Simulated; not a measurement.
# Does disorder add resistance in series? Al(111) layers with 25 % Os

Two lengths of the disordered region are known. What area resistance does the third give?

**Method.** Plane waves with PAW datasets at their recommended cutoffs (420 eV for most), Fermi-Dirac smearing; ballistic transmission by layer matching. The area resistance is RA = A (h/2e²)(1/T − 1/N), with T the zone-mean transmission per spin and N the lead's channels, both averaged over a few energies near the Fermi level; for magnets each spin is taken apart, with h/e², and the two conduct in parallel. Lateral cell 2x2, PBE, a fresh random draw for each length.

Results; the value marked ? is to be predicted:

| length (Å) | channels N | RA (fΩ m²) |
| --- | --- | --- |
| 9.35 | 5.470 | 1.11 |
| 18.7 | 5.490 | 2.01 |
| 28.0 | 5.470 | ? |

**Fit on the rows shown.**

Ohm's law makes RA linear in the length: the slope is (2.01 − 1.11)/(18.7 − 9.35) = 0.0963 fΩ m² per Å, or 96 µΩ cm. Then 2.01 + 0.0963 × 9.35. Predicted: 2.91 fΩ m².

**The withheld run.**

3.52 fΩ m², so the prediction is 17 % too low. The three lengths together give 129 µΩ cm. Single draws scatter; these runs don't part the causes of the miss, and leave the question open.

**Limits.** The scatterers repeat sideways with the small cell. The slope is a raw one; a model of isotropic scattering puts it 1.00 times the bulk value over these lengths. Atoms sit unrelaxed on the host's lattice, and the pair may not mix at random in practice. Spin-orbit coupling is left out, which matters for Os.

Wall times in the study that this comes from, which may hold more runs than are used here (SCF and transmission, PBE, k-mesh 5×5×1, cutoff 420 eV), all on 4 threads of Arm Neoverse V1, shared host:

| formula | atoms | wall time |
| --- | --- | --- |
| Al9Os | 40 | 3.6 min |
| Al6Os | 56 | 9 min |
| Al5Os | 72 | 14 min |
